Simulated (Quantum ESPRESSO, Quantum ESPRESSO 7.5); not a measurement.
# AlAs (zinc blende type): gap and tunnelling decay against the lattice constant

How does squeezing or stretching AlAs (zinc blende type) change its quality as a tunnel barrier?

Program: Quantum ESPRESSO 7.5. Level of theory: plane-wave DFT, PBE, GBRV ultrasoft pseudopotentials. Results are calculated unless marked as measured.

Report form: the programs' logs are mostly left out.

**1. The starting structure**

The structure is cubic, space group F-43m (No. 216). The conventional cell has a = 5.386 Å, b = 5.386 Å, c = 5.386 Å, α = 90.00°, β = 90.00°, γ = 90.00°. Nearest to Al lie 4 As at 2.33 Å. Nearest to As lie 4 Al at 2.33 Å. Farther neighbours are not listed.

**2. Self-consistent run, a = 5.386 Å**

pwcond needs a cell whose third axis lies along the current and stands perpendicular to the other two.

Input file a0.scf.in:

```
&control
  prefix = 'a0.scf'
  outdir = './out'
  pseudo_dir = './pseudo'
  calculation = 'scf'
  tprnfor = .true.
/
&system
  ibrav = 0
  nat = 4
  ntyp = 2
  ecutwfc = 40
  ecutrho = 200
  occupations = 'fixed'
  nbnd = 12
/
&electrons
  conv_thr = 1e-09
  mixing_beta = 0.6
  electron_maxstep = 120
/
ATOMIC_SPECIES
  Al  26.9815  al_pbe_v1.uspp.F.UPF
  As  74.9216  as_pbe_v1.uspp.F.UPF
CELL_PARAMETERS angstrom
  3.80847712347074 0.00000000000000 0.00000000000000
  0.00000000000000 3.80847712347074 0.00000000000000
  0.00000000000000 0.00000000000000 5.38600000000000
ATOMIC_POSITIONS crystal
  Al  0.000000000000 0.000000000000 0.000000000000
  As  0.500000000000 0.000000000000 0.250000000000
  Al  0.500000000000 0.500000000000 0.500000000000
  As  0.000000000000 0.500000000000 0.750000000000
K_POINTS automatic
  6 6 6 0 0 0
```

On the command line:

```bash
$ OMP_NUM_THREADS=1 mpirun -n 4 pw.x -nk 4 -in a0.scf.in > a0.scf.out
```

Elapsed: 9 s, on 4 MPI ranks of Intel Xeon at 2.70GHz, shared host; peak memory 0.34 GiB.

This step gave:

| Property | Result |
| --- | --- |
| free energy | -1279.5201 eV |
| valence top, on the run's zero | 6.406 eV |
| conduction bottom, on the run's zero | 7.531 eV |
| gap by band count | 1.126 eV |

**3. Complex bands with pwcond.x, a = 5.386 Å**

ikind = 0 solves one period of the crystal for all kz, real and complex, at each energy and k across. ewind and epsproj trim the two-dimensional plane-wave basis; nz1 sets the subslabs.

Input file a0.cbs.in:

```
&inputcond
  outdir = './out'
  prefixl = 'a0.scf'
  band_file = 'a0.cbs'
  ikind = 0
  ewind = 4.0
  epsproj = 1e-05
  nz1 = 7
  energy0 = 3.5
  denergy = -0.1
/
3
  0.00000000 0.00000000 1.00000000
  0.50000000 0.00000000 1.00000000
  0.50000000 0.50000000 1.00000000
46
```

On the command line:

```bash
$ OMP_NUM_THREADS=1 mpirun -n 4 pwcond.x -in a0.cbs.in > a0.cbs.out
```

The job ended after 3.8 min (4 MPI ranks; peak memory 0.31 GiB).

Numbers from this step:

| Item | Value |
| --- | --- |
| peak of the smallest κ at the zone centre | 0.165 Å⁻¹ |
| energy of the peak at the zone centre | 0.9 eV |
| peak of the smallest κ at (1/2, 0) | 0.217 Å⁻¹ |

K across = (0, 0) in the cell's reciprocal vectors; values within 0.0025 1/Å of each other count once, columns are sorted by size at each energy, a dash where no further value was kept. The Im kz of the slowest decaying states by energy, zero at the highest filled level of the SCF mesh:

```csv
energy (eV),decay 1 (Å⁻¹),decay 2 (Å⁻¹),decay 3 (Å⁻¹)
-1.00,0.606,0.916,1.69
-0.80,0.578,0.886,1.67
-0.70,0.563,0.87,1.67
-0.50,0.532,0.839,1.65
-0.40,0.517,0.822,1.64
-0.20,0.483,0.789,1.62
-0.10,0.465,0.771,1.61
0.00,0.011,0.447,-
0.10,0.066,0.105,0.427
0.20,0.091,0.145,0.407
0.40,0.123,0.197,0.362
0.60,0.144,0.232,0.31
0.70,0.152,0.246,0.28
0.90,0.165,0.205,0.268
1.00,0.154,0.17,0.277
1.20,0.177,0.292,0.499
1.30,0.18,0.298,0.473
1.50,0.182,0.307,0.417
1.60,0.183,0.31,0.386
1.80,0.181,0.314,0.318
1.90,0.179,0.279,0.316
2.10,0.174,0.18,0.316
2.30,0.165,0.314,1.40
2.40,0.159,0.312,1.39
2.60,0.145,0.307,1.36
2.70,0.136,0.304,1.35
2.90,0.113,0.295,1.33
3.00,0.097,0.289,1.32
3.20,0.047,0.277,1.30
3.30,0.269,1.29,1.33
3.50,0.252,1.27,1.31
```

K across = (1/2, 0) in the cell's reciprocal vectors; values within 0.0025 1/Å of each other count once, columns are sorted by size at each energy, a dash where no further value was kept. Table of Im kz of the slowest decaying states by energy, zero at the highest filled level of the SCF mesh:

```csv
energy (eV),decay 1 (Å⁻¹),decay 2 (Å⁻¹),decay 3 (Å⁻¹)
-1.00,1.06,1.91,-
-0.80,0.086,0.364,1.04
-0.70,0.11,0.433,1.03
-0.50,0.143,0.51,1.00
-0.40,0.155,0.535,0.992
-0.20,0.175,0.569,0.968
-0.10,0.183,0.581,0.955
0.00,0.19,0.591,0.942
0.10,0.196,0.598,0.93
0.20,0.201,0.604,0.917
0.40,0.209,0.612,0.89
0.60,0.214,0.616,0.863
0.70,0.216,0.616,0.85
0.90,0.217,0.615,0.822
1.00,0.217,0.613,0.807
1.20,0.214,0.608,0.778
1.30,0.212,0.605,0.763
1.50,0.205,0.597,0.732
1.60,0.201,0.592,0.716
1.80,0.189,0.581,0.683
1.90,0.182,0.575,0.666
2.10,0.164,0.561,0.63
2.30,0.139,0.545,0.592
2.40,0.122,0.537,0.573
2.60,0.072,0.519,0.53
2.70,0.508,1.63,2.30
2.90,0.458,0.489,1.61
3.00,0.431,0.477,1.60
3.20,0.367,0.453,1.59
3.30,0.329,0.44,1.58
3.50,0.217,0.412,1.56
```

K across = (1/2, 1/2) in the cell's reciprocal vectors; values within 0.0025 1/Å of each other count once, columns are sorted by size at each energy, a dash where no further value was kept. Im kz of the slowest decaying states against energy, zero at the highest filled level of the SCF mesh:

```csv
energy (eV),decay 1 (Å⁻¹),decay 2 (Å⁻¹),decay 3 (Å⁻¹)
-1.00,0.262,0.284,1.88
-0.80,0.26,0.289,1.87
-0.70,0.258,0.29,1.86
-0.50,0.252,0.292,1.85
-0.40,0.248,0.292,1.84
-0.20,0.238,0.29,1.83
-0.10,0.232,0.289,1.82
0.00,0.225,0.287,1.82
0.10,0.218,0.284,1.81
0.20,0.209,0.281,1.80
0.40,0.19,0.274,1.79
0.60,0.165,0.265,1.78
0.70,0.15,0.26,1.77
0.90,0.111,0.248,1.76
1.00,0.083,0.241,1.75
1.20,0.225,1.74,1.93
1.30,0.216,1.73,1.93
1.50,0.195,1.71,1.91
1.60,0.183,1.71,1.91
1.80,0.155,1.69,1.89
1.90,0.137,1.68,1.89
2.10,0.091,1.67,1.87
2.30,1.65,1.86,2.01
2.40,1.65,1.85,2
2.60,1.63,1.84,1.98
2.70,1.62,1.83,1.98
2.90,1.61,1.82,1.96
3.00,1.6,1.81,1.95
3.20,1.58,1.80,1.94
3.30,1.58,1.79,1.93
3.50,1.56,1.78,1.91
```

**4. SCF with pw.x, a = 5.472 Å**

a1.scf.in is the input of step 2 with these lines changed:

```diff
@@ -1,3 +1,3 @@
 &control
-  prefix = 'a0.scf'
+  prefix = 'a1.scf'
   outdir = './out'
@@ -25,5 +25,5 @@
 CELL_PARAMETERS angstrom
-  3.80847712347074 0.00000000000000 0.00000000000000
-  0.00000000000000 3.80847712347074 0.00000000000000
-  0.00000000000000 0.00000000000000 5.38600000000000
+  3.86928830665279 0.00000000000000 0.00000000000000
+  0.00000000000000 3.86928830665279 0.00000000000000
+  0.00000000000000 0.00000000000000 5.47200000000000
 ATOMIC_POSITIONS crystal
```

On the command line:

```bash
$ OMP_NUM_THREADS=1 mpirun -n 4 pw.x -nk 4 -in a1.scf.in > a1.scf.out
```

Elapsed: 9.2 s, on 4 MPI ranks; peak memory 0.34 GiB.

Read from the output:

```
free energy                          : -1279.8922 eV
valence top, on the run's zero       : 5.896 eV
conduction bottom, on the run's zero : 7.127 eV
gap by band count                    : 1.231 eV
```

**5. Complex bands with pwcond.x, a = 5.472 Å**

a1.cbs.in is the input of step 3 with these lines changed:

```diff
@@ -2,4 +2,4 @@
   outdir = './out'
-  prefixl = 'a0.scf'
-  band_file = 'a0.cbs'
+  prefixl = 'a1.scf'
+  band_file = 'a1.cbs'
   ikind = 0
```

On the command line:

```bash
$ OMP_NUM_THREADS=1 mpirun -n 4 pwcond.x -in a1.cbs.in > a1.cbs.out
```

It took 5.6 min on 4 MPI ranks; peak memory 0.33 GiB.

Numbers from this step:

- peak of the smallest κ at the zone centre: 0.16 Å⁻¹
- energy of the peak at the zone centre: 1.1 eV
- peak of the smallest κ at (1/2, 0): 0.21 Å⁻¹

**6. Ground state, a = 5.558 Å**

a2.scf.in is the input of step 4 with these lines changed:

```diff
@@ -1,3 +1,3 @@
 &control
-  prefix = 'a1.scf'
+  prefix = 'a2.scf'
   outdir = './out'
@@ -25,5 +25,5 @@
 CELL_PARAMETERS angstrom
-  3.86928830665279 0.00000000000000 0.00000000000000
-  0.00000000000000 3.86928830665279 0.00000000000000
-  0.00000000000000 0.00000000000000 5.47200000000000
+  3.93009948983483 0.00000000000000 0.00000000000000
+  0.00000000000000 3.93009948983483 0.00000000000000
+  0.00000000000000 0.00000000000000 5.55800000000000
 ATOMIC_POSITIONS crystal
```

On the command line:

```bash
$ OMP_NUM_THREADS=1 mpirun -n 4 pw.x -nk 4 -in a2.scf.in > a2.scf.out
```

Elapsed: 12 s, on 4 MPI ranks; peak memory 0.35 GiB; 45 s of CPU time.

Read from the output:

| Item | Value |
| --- | --- |
| free energy | -1280.1402 eV |
| valence top, on the run's zero | 5.418 eV |
| conduction bottom, on the run's zero | 6.744 eV |
| gap by band count | 1.326 eV |

The run needed 9 iterations to bring the estimated error under 1e-09 Ry.

**7. Complex bands with pwcond.x, a = 5.558 Å**

a2.cbs.in is the input of step 5 with these lines changed:

```diff
@@ -2,4 +2,4 @@
   outdir = './out'
-  prefixl = 'a1.scf'
-  band_file = 'a1.cbs'
+  prefixl = 'a2.scf'
+  band_file = 'a2.cbs'
   ikind = 0
```

On the command line:

```bash
$ OMP_NUM_THREADS=1 mpirun -n 4 pwcond.x -in a2.cbs.in > a2.cbs.out
```

Elapsed: 4.9 min, on 4 MPI ranks; peak memory 0.34 GiB; 19 min of CPU time.

Read from the output:

```
peak of the smallest κ at the zone centre : 0.146 Å⁻¹
energy of the peak at the zone centre     : 1.2 eV
peak of the smallest κ at (1/2, 0)        : 0.202 Å⁻¹
```

**8. Ground state, a = 5.644 Å**

a3.scf.in is the input of step 6 with these lines changed:

```diff
@@ -1,3 +1,3 @@
 &control
-  prefix = 'a2.scf'
+  prefix = 'a3.scf'
   outdir = './out'
@@ -25,5 +25,5 @@
 CELL_PARAMETERS angstrom
-  3.93009948983483 0.00000000000000 0.00000000000000
-  0.00000000000000 3.93009948983483 0.00000000000000
-  0.00000000000000 0.00000000000000 5.55800000000000
+  3.99091067301687 0.00000000000000 0.00000000000000
+  0.00000000000000 3.99091067301687 0.00000000000000
+  0.00000000000000 0.00000000000000 5.64400000000000
 ATOMIC_POSITIONS crystal
```

On the command line:

```bash
$ OMP_NUM_THREADS=1 mpirun -n 4 pw.x -nk 4 -in a3.scf.in > a3.scf.out
```

It took 8.3 s on 4 MPI ranks; peak memory 0.36 GiB.

This step gave:

```
free energy                          : -1280.2803 eV
valence top, on the run's zero       : 4.967 eV
conduction bottom, on the run's zero : 6.379 eV
gap by band count                    : 1.413 eV
```

**9. Complex bands with pwcond.x, a = 5.644 Å**

a3.cbs.in is the input of step 7 with these lines changed:

```diff
@@ -2,4 +2,4 @@
   outdir = './out'
-  prefixl = 'a2.scf'
-  band_file = 'a2.cbs'
+  prefixl = 'a3.scf'
+  band_file = 'a3.cbs'
   ikind = 0
```

On the command line:

```bash
$ OMP_NUM_THREADS=1 mpirun -n 4 pwcond.x -in a3.cbs.in > a3.cbs.out
```

Wall time 3.4 min (4 MPI ranks); peak memory 0.35 GiB.

This step gave:

* peak of the smallest κ at the zone centre: 0.127 Å⁻¹
* energy of the peak at the zone centre: 1 eV
* peak of the smallest κ at (1/2, 0): 0.195 Å⁻¹

**10. SCF with pw.x, a = 5.73 Å**

a4.scf.in is the input of step 8 with these lines changed:

```diff
@@ -1,3 +1,3 @@
 &control
-  prefix = 'a3.scf'
+  prefix = 'a4.scf'
   outdir = './out'
@@ -25,5 +25,5 @@
 CELL_PARAMETERS angstrom
-  3.99091067301687 0.00000000000000 0.00000000000000
-  0.00000000000000 3.99091067301687 0.00000000000000
-  0.00000000000000 0.00000000000000 5.64400000000000
+  4.05172185619892 0.00000000000000 0.00000000000000
+  0.00000000000000 4.05172185619892 0.00000000000000
+  0.00000000000000 0.00000000000000 5.73000000000000
 ATOMIC_POSITIONS crystal
```

On the command line:

```bash
$ OMP_NUM_THREADS=1 mpirun -n 4 pw.x -nk 4 -in a4.scf.in > a4.scf.out
```

The job ended after 8.4 s (4 MPI ranks; peak memory 0.36 GiB; 32 s of CPU time).

Numbers from this step:

| Quantity | Value |
| --- | --- |
| free energy | -1280.3267 eV |
| valence top, on the run's zero | 4.542 eV |
| conduction bottom, on the run's zero | 6.032 eV |
| gap by band count | 1.491 eV |

**11. Complex bands with pwcond.x, a = 5.73 Å**

a4.cbs.in is the input of step 9 with these lines changed:

```diff
@@ -2,4 +2,4 @@
   outdir = './out'
-  prefixl = 'a3.scf'
-  band_file = 'a3.cbs'
+  prefixl = 'a4.scf'
+  band_file = 'a4.cbs'
   ikind = 0
```

On the command line:

```bash
$ OMP_NUM_THREADS=1 mpirun -n 4 pwcond.x -in a4.cbs.in > a4.cbs.out
```

The job ended after 4.7 min (4 MPI ranks; peak memory 0.32 GiB).

This step gave:

```
peak of the smallest κ at the zone centre : 0.109 Å⁻¹
energy of the peak at the zone centre     : 0.9 eV
peak of the smallest κ at (1/2, 0)        : 0.188 Å⁻¹
```

K across = (0, 0) in the cell's reciprocal vectors; values within 0.0025 1/Å of each other count once, columns are sorted by size at each energy, a dash where no further value was kept. The Im kz of the slowest decaying states by energy, zero at the highest filled level of the SCF mesh:

```csv
energy (eV),decay 1 (Å⁻¹),decay 2 (Å⁻¹),decay 3 (Å⁻¹)
-1.00,0.672,0.9,1.62
-0.80,0.647,0.869,1.61
-0.70,0.635,0.853,1.60
-0.50,0.609,0.821,1.58
-0.40,0.595,0.804,1.57
-0.20,0.567,0.769,1.56
-0.10,0.552,0.751,1.55
0.00,0.011,0.537,0.733
0.10,0.052,0.111,0.521
0.20,0.071,0.153,0.504
0.40,0.092,0.208,0.469
0.60,0.104,0.244,0.429
0.70,0.107,0.258,0.407
0.90,0.109,0.28,0.357
1.00,0.107,0.289,0.328
1.20,0.1,0.257,0.303
1.30,0.094,0.209,0.308
1.50,0.075,0.316,0.396
1.60,0.06,0.318,0.368
1.80,0.305,0.321,1.39
1.90,0.27,0.321,1.38
2.10,0.183,0.32,1.36
2.30,0.315,1.34,1.35
2.40,0.312,1.33,1.34
2.60,0.304,1.32,1.32
2.70,0.299,1.31,1.31
2.90,0.287,1.29,1.29
3.00,0.279,1.28,1.49
3.20,0.261,1.26,1.47
3.30,0.251,1.25,1.25
3.50,0.227,1.23,1.23
```

**12. Self-consistent run, a = 5.816 Å**

a5.scf.in is the input of step 10 with these lines changed:

```diff
@@ -1,3 +1,3 @@
 &control
-  prefix = 'a4.scf'
+  prefix = 'a5.scf'
   outdir = './out'
@@ -25,5 +25,5 @@
 CELL_PARAMETERS angstrom
-  4.05172185619892 0.00000000000000 0.00000000000000
-  0.00000000000000 4.05172185619892 0.00000000000000
-  0.00000000000000 0.00000000000000 5.73000000000000
+  4.11253303938096 0.00000000000000 0.00000000000000
+  0.00000000000000 4.11253303938096 0.00000000000000
+  0.00000000000000 0.00000000000000 5.81600000000000
 ATOMIC_POSITIONS crystal
```

On the command line:

```bash
$ OMP_NUM_THREADS=1 mpirun -n 4 pw.x -nk 4 -in a5.scf.in > a5.scf.out
```

Elapsed: 11 s, on 4 MPI ranks; peak memory 0.37 GiB; 43 s of CPU time.

This step gave:

* free energy: -1280.2923 eV
* valence top, on the run's zero: 4.141 eV
* conduction bottom, on the run's zero: 5.551 eV
* gap by band count: 1.410 eV

**13. Complex band structure, a = 5.816 Å**

a5.cbs.in is the input of step 11 with these lines changed:

```diff
@@ -2,4 +2,4 @@
   outdir = './out'
-  prefixl = 'a4.scf'
-  band_file = 'a4.cbs'
+  prefixl = 'a5.scf'
+  band_file = 'a5.cbs'
   ikind = 0
```

On the command line:

```bash
$ OMP_NUM_THREADS=1 mpirun -n 4 pwcond.x -in a5.cbs.in > a5.cbs.out
```

Wall time 4.6 min (4 MPI ranks); peak memory 0.32 GiB.

Numbers from this step:

| Item | Value |
| --- | --- |
| peak of the smallest κ at the zone centre | 0.09 Å⁻¹ |
| energy of the peak at the zone centre | 0.7 eV |
| peak of the smallest κ at (1/2, 0) | 0.18 Å⁻¹ |

**14. Self-consistent run, a = 5.902 Å**

a6.scf.in is the input of step 12 with these lines changed:

```diff
@@ -1,3 +1,3 @@
 &control
-  prefix = 'a5.scf'
+  prefix = 'a6.scf'
   outdir = './out'
@@ -25,5 +25,5 @@
 CELL_PARAMETERS angstrom
-  4.11253303938096 0.00000000000000 0.00000000000000
-  0.00000000000000 4.11253303938096 0.00000000000000
-  0.00000000000000 0.00000000000000 5.81600000000000
+  4.17334422256300 0.00000000000000 0.00000000000000
+  0.00000000000000 4.17334422256300 0.00000000000000
+  0.00000000000000 0.00000000000000 5.90200000000000
 ATOMIC_POSITIONS crystal
```

On the command line:

```bash
$ OMP_NUM_THREADS=1 mpirun -n 4 pw.x -nk 4 -in a6.scf.in > a6.scf.out
```

Elapsed: 9.2 s, on 4 MPI ranks; peak memory 0.38 GiB; 35 s of CPU time.

Numbers from this step:

```
free energy                          : -1280.1886 eV
valence top, on the run's zero       : 3.763 eV
conduction bottom, on the run's zero : 4.850 eV
gap by band count                    : 1.087 eV
```

(Continued in part 2 of 2.)

[Logs are printed without paths, hosts, clocks, repeated set-up lines and the standing remarks that a program may print on its own settings, such as how far it seeks lower states.]

[Hosts, paths, dates, database ids (printed as entryN), source tags and the programs' standing remarks are cut or masked in the printed files.]

[Maps of the electrostatic potential energy from the unnamed code leave out the sawtooth potential of an applied field or a dipole correction, so their vacuum need not be flat; planar profiles and work functions include it.]
